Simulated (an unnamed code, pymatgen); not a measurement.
# Simulating diffraction from VZnGaSe4

Wanted: positions, intensities and indices of the lines of VZnGaSe4. A made-up structure: cell and coordinates come from a PBE relaxation of a made-up starting structure.

Library: pymatgen 2026.9.24; kinematic powder X-ray diffraction, neutral independent atoms without anomalous dispersion, Lorentz-polarisation factor of an unpolarised beam without monochromator. For the neutron runs: kinematic powder neutron diffraction, constant wavelength, bound coherent scattering lengths of natural elements, Lorentz factor 1/(sin² θ cos θ), nuclear scattering alone.

## Run 1: Cu Kα (mean) X-rays, λ = 1.54184 Å

File sample.cif:

```cif
data_sample
_cell_length_a 5.61966
_cell_length_b 5.61966
_cell_length_c 11.25913
_cell_angle_alpha 90.0000
_cell_angle_beta 90.0000
_cell_angle_gamma 90.0000
_space_group_name_H-M_alt 'I-4'
_space_group_IT_number 82
loop_
_space_group_symop_operation_xyz
  'x,y,z'
  'y,-x,-z'
  '-x,-y,z'
  '-y,x,-z'
  'x+1/2,y+1/2,z+1/2'
  'y+1/2,-x+1/2,-z+1/2'
  '-x+1/2,-y+1/2,z+1/2'
  '-y+1/2,x+1/2,-z+1/2'
loop_
_atom_site_label
_atom_site_type_symbol
_atom_site_fract_x
_atom_site_fract_y
_atom_site_fract_z
_atom_site_occupancy
  Se1 Se 0.24116 0.25342 0.13136 1
  Ga1 Ga 0.000000 0.000000 0.000000 1
  Zn1 Zn 0.500000 0.500000 0.000000 1
  V1 V 0.500000 0.000000 0.250000 1
```

run.py:

```python
from pymatgen.analysis.diffraction.xrd import XRDCalculator
from pymatgen.core import Structure

s = Structure.from_file("sample.cif")
print(s.composition.formula, "|", len(s), "sites | density %.3f g/cm^3" % s.density)
calc = XRDCalculator(wavelength="CuKa", debye_waller_factors={"Se": 0.97, "Ga": 0.99, "Zn": 1.29, "V": 1.37})
pat = calc.get_pattern(s, two_theta_range=(2, 40))
from math import pi
print("  2theta        Q        d        I  hkl")
for tt, d, i, hkls in zip(pat.x, pat.d_hkls, pat.y, pat.hkls):
    if i >= 1:
        print(f"{tt:8.3f} {2 * pi / d:8.4f} {d:8.4f} {i:8.2f}  " + " ".join("(" + " ".join(map(str, h["hkl"])) + ")x%d" % h["multiplicity"] for h in hkls))
```

```console
$ python run.py
```

```text
V2 Zn2 Ga2 Se8 | 14 sites | density 4.688 g/cm^3
  2theta        Q        d        I  hkl
  15.742   1.1161   5.6296     3.09  (0 0 2)x2
  17.639   1.2496   5.0281     4.08  (1 0 1)x8
  22.373   1.5812   3.9737     5.23  (1 1 0)x4
  27.474   1.9354   3.2464   100.00  (1 1 2)x8
  28.601   2.0132   3.1210     2.18  (1 0 3)x8
  31.791   2.2322   2.8148     1.75  (0 0 4)x2
  31.848   2.2361   2.8098     3.65  (2 0 0)x4
  35.714   2.4992   2.5141     5.01  (2 0 2)x8
  36.637   2.5616   2.4528     2.40  (2 1 1)x16
  39.222   2.7355   2.2969     3.07  (1 1 4)x8
```

It took 1.6 s on 4 threads of Arm Neoverse V1, on a shared host, peak memory 0.17 GiB.

10 lines are printed; the strongest is 112 at 27.47° (d = 3.246 Å).

## Run 2: neutrons of λ = 1.909 Å

Contents of run.py:

```python
from pymatgen.analysis.diffraction.neutron import NDCalculator
from pymatgen.core import Lattice, Structure

s = Structure.from_spacegroup(
    "I-4", Lattice.tetragonal(5.61966, 11.25913),
    ["Se", "Ga", "Zn", "V"],
    [[0.24116, 0.25342, 0.13136],
     [0, 0, 0],
     [0.5, 0.5, 0],
     [0.5, 0, 0.25]], tol=1e-3)
print(s.composition.formula, "|", len(s), "sites | density %.3f g/cm^3" % s.density)
calc = NDCalculator(wavelength=1.909, debye_waller_factors={"Se": 1.2, "Ga": 1.53, "Zn": 1.51, "V": 1.37})
pat = calc.get_pattern(s, two_theta_range=(10, 55))
from math import pi
print("  2theta        Q        d        I  hkl")
for tt, d, i, hkls in zip(pat.x, pat.d_hkls, pat.y, pat.hkls):
    if i >= 0.5:
        print(f"{tt:8.3f} {2 * pi / d:8.4f} {d:8.4f} {i:8.2f}  " + " ".join("(" + " ".join(map(str, h["hkl"])) + ")x%d" % h["multiplicity"] for h in hkls))
```

```console
$ python run.py
```

```text
V2 Zn2 Ga2 Se8 | 14 sites | density 4.688 g/cm^3
  2theta        Q        d        I  hkl
  19.523   1.1161   5.6296     7.56  (0 0 2)x2
  21.886   1.2496   5.0281     1.15  (1 0 1)x8
  27.797   1.5812   3.9737    11.35  (1 1 0)x4
  34.197   1.9354   3.2464   100.00  (1 1 2)x8
  39.644   2.2322   2.8148     5.83  (0 0 4)x2
  39.717   2.2361   2.8098    11.98  (2 0 0)x4
  44.626   2.4992   2.5141    12.68  (2 0 2)x8
  45.802   2.5616   2.4528     0.50  (2 1 1)x16
  49.109   2.7355   2.2969     8.53  (1 1 4)x8
  54.398   3.0089   2.0882     0.67  (2 1 3)x16
```

It took 1.6 s on 4 threads of Arm Neoverse V1, on a shared host, peak memory 0.17 GiB.

10 lines are printed; the strongest is 112 at 34.20° (d = 3.246 Å).

**Reading.** The cell of run 1 is tetragonal, I-4. All indices obey h+k+l=2n, so the lattice is body-centred (I). The space group sets no further condition on zones or rows. Absences alone leave I4, I-4, I4/m, I422, I4mm, I-4m2, I-42m and I4/mmm; intensities must choose among them.

[Logs are printed without paths, hosts, clocks, repeated set-up lines and the standing remarks that a program may print on its own settings, such as how far it seeks lower states.]

[A formula made up here can match a known compound.]
